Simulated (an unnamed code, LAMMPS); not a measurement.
# Glassy 40SiO2-28Al2O3-16Li2O-16SrO (mol %) (85 atoms) in motion, part 3 of 3

How do the atoms of glassy 40SiO2-28Al2O3-16Li2O-16SrO (mol %) (85 atoms) move, and what local order do they keep?

unnamed code; Kohn-Sham DFT, PBE, PAW (set soft_2), plane waves.

The cell: 10 Si, 14 Al, 8 Li, 4 Sr and 49 O. The quench rate of 6 K/ps is orders of magnitude faster than experiment. The network of bonds at the start is that of the classical potential that made the cell. The Brillouin zone is sampled at Γ only, in a cell whose shortest periodic width is 10 Å.

So far, density (g/cm³): step 4 (local order late in the run) 2.93.

## 5. Single point at the last frame (continued)

ELF in the bc plane at fractional x = 0.547, with atoms of Si and Li and Sr and O within 0.2 Å of it. It is the smooth field of the valence electrons, not physical close to the nuclei.

Ten even steps from '_' (0.04 × 1e-1) to '@' (9.48 × 1e-1), each cell a mean:
```
....____..==++**++::::**%%%%%%%%##::..==##%%%%%%##--____..
%%##==__::**##%%%%==::**%%++++%%##::..++%%##**%%%%==__--##
##%%%%--::**%%%%##==::++%%%%%%%%**....++%%##==##%%--::##%%
..==%%++..==****++--..::**##%%**--__..==##%%%%%%**..--%%##
==**%%**__..----::..____::::::..______..--==++++::__--%%%%
%%%%##--________________________....____::--..______..==##
----..______________________..--**++::..%%@@++__--++--::..
________________..::::..__::++%%%%%%**..++%%::::##%%%%##==
--____________--**##**==..::**%%%%%%%%==____..**%%####%%##
--__________::**%%%%%%##--::**%%%%%%##++____::**%%####%%##
::__________--##%%####%%**::==####**++::____..==##%%%%##++
____________::##%%%%%%%%++....----::..________..--====--..
....__________::++##**++::--++==::______....____________..
----..........____......==##%%%%**--....::::::..______..::
++==--::--====::______::**%%****%%**::..::::::..______::==
====--::++**++--..____--%%%%++**%%##::__..::..________::--
::::....--++==::..____..**%%%%%%##==..........__________..
--==--....::::..________..++**==--............________..::
##%%%%**--....______....____..__..--++++==::..______..==**
%%##%%##==..____________________::++######++::______--**%%
%%##%%##==______..::..__________::++######++::______--##%%
%%%%%%##::____..----::__________..--++**++::..______::++##
**##**--______..::::..__..::--::....::::..____________::==
......______..........--++####**==..__..::--====--..______
```
Columns run along b (10.2 Å), rows up along c (10.2 Å). Atoms in or near the plane, at fractional coordinates: Si at (0.66, 0.31), Li at (0.72, 0.71), Sr at (0.01, 0.83), O at (0.50, 0.36), O at (0.77, 0.90), O at (0.48, 0.93).

Mean Löwdin charges: Al +1.28, Li +0.81, O -0.89, Si +1.66, Sr +1.86 e (they miss 1.1 % of the electrons, so they add up to more than the cell's charge).

A closer look about O62, which has 5 bonded neighbours where the commonest count for O is 3: 13 atoms, nearest first, numbered in the order of the input, with positions taken from that point.

| atom | x | y | z | distance (Å) | bonds | Löwdin charge (e) | Fx | Fy | Fz (eV/Å) |
| --- | --- | --- | --- | --- | --- | --- | --- | --- | --- |
| O62 | 0.00 | 0.00 | 0.00 | 0.00 | 5 | -0.89 | -0.18 | 0.35 | 0.18 |
| Si10 | -0.80 | 0.48 | -1.40 | 1.69 | 4 | 1.65 | 0.59 | -2.33 | 0.64 |
| Al15 | 0.36 | 1.03 | 1.40 | 1.78 | 4 | 1.20 | -0.65 | -0.59 | 0.59 |
| Li31 | -1.44 | -1.43 | 0.61 | 2.12 | 4 | 0.83 | 0.86 | 0.12 | -0.55 |
| Li32 | 1.32 | -1.67 | -0.24 | 2.15 | 4 | 0.81 | -0.35 | 0.18 | 0.04 |
| Li26 | 2.03 | 0.75 | -0.62 | 2.25 | 4 | 0.80 | 0.13 | 0.06 | -0.70 |
| O52 | -0.50 | -0.87 | -2.36 | 2.56 | 3 | -0.86 | -0.44 | 1.19 | -2.01 |
| O37 | 0.00 | 1.68 | -1.99 | 2.61 | 2 | -0.83 | -0.03 | 1.74 | -0.78 |
| O68 | -2.38 | 0.54 | -1.10 | 2.68 | 3 | -0.85 | -0.22 | -0.51 | -0.02 |
| O46 | 2.16 | 1.17 | 1.32 | 2.79 | 4 | -0.95 | 0.03 | -1.20 | 0.48 |
| O75 | -0.31 | 0.28 | 2.86 | 2.89 | 3 | -0.93 | 1.32 | 1.94 | -0.94 |
| O60 | -0.45 | -2.91 | -0.40 | 2.97 | 4 | -0.94 | 0.96 | -1.08 | -1.03 |
| O67 | -0.41 | 2.69 | 1.20 | 2.97 | 4 | -0.86 | 1.48 | -0.56 | 0.64 |

The column of bonds counts only the pairs O-Al within 2.23 Å, O-Si within 2.16 Å, O-Li within 2.38 Å, O-Sr within 3.43 Å; other neighbours, such as metal atoms beside each other in a compound, aren't counted, and periodic images can show an atom twice.

## 6. Outcome

```json
{
  "mean temperature, second half": "459 K",
  "temperature swing, second half": "29.22 K",
  "slope of the conserved energy against time, by least squares": "-0.0121 meV/atom/ps",
  "free energy per atom": "-677.7632 eV/atom",
  "pressure": "1.676 GPa",
  "r.m.s. force component": "1.012 eV/Å",
  "gap (highest filled to lowest empty level)": "3.277 eV",
  "wall time of the 2 DFT runs": "41 min"
}
```

What this shows: Over the second half of 334 fs the temperature averages 459 K with swings of 29 K r.m.s. The conserved energy stays within 0.097 meV/atom, peak to peak. The mean temperature of 459 K lies well off the 600 K of the input: without a thermostat, part of the starting kinetic energy flows into potential energy (about half from a start near a minimum). The count of bonds goes from 154 in the first frame to 155 in the last, by one set of cutoffs: 3 pairs passed out of them and 4 came within. The run spans 0.33 ps, too short for its means to be equilibrium values. Counting bonds as in the table, all Al atoms have 4, 62 % of Li atoms have 4, 61 % of O atoms have 3 and all Si atoms have 4 bonded neighbours. 84 % of the oxygens bridge two formers (Si and Al) and 10 % are non-bridging; 6 % join three.

The highest filled and lowest empty levels differ by 3.28 eV (at Γ alone); a semilocal functional tends to put such gaps too low. In a disordered cell it changes from sample to sample, and tail or defect levels can set it.

**Limits.** The network of bonds at the start is that of the classical potential that made the cell; in DFT 3 of its 154 bonded pairs passed out of the cutoffs and 4 came within them. The pressure of 1.7 GPa is that of one thermal frame at a volume set beforehand, without the kinetic term.

Measured cost of this study's runs, whether or not they are used above (Sr4Li8Al14Si10O49, 85 atoms), on shared hosts:

| program | run | level | k-mesh | cutoff | hardware | wall time |
| --- | --- | --- | --- | --- | --- | --- |
| unnamed code | dynamics of 334 steps | PBE | 1×1×1 | 420 eV | 4 threads of Arm Neoverse N1 | 41 min |
| unnamed code | SCF and DOS | PBE | 1×1×1 | 420 eV | 4 threads of Arm Neoverse N1 | 25 s |

[Logs are printed without paths, hosts, clocks, repeated set-up lines and the standing remarks that a program may print on its own settings, such as how far it seeks lower states.]

[Hosts, paths, dates, database ids (printed as entryN), source tags and the programs' standing remarks are cut or masked in the printed files.]
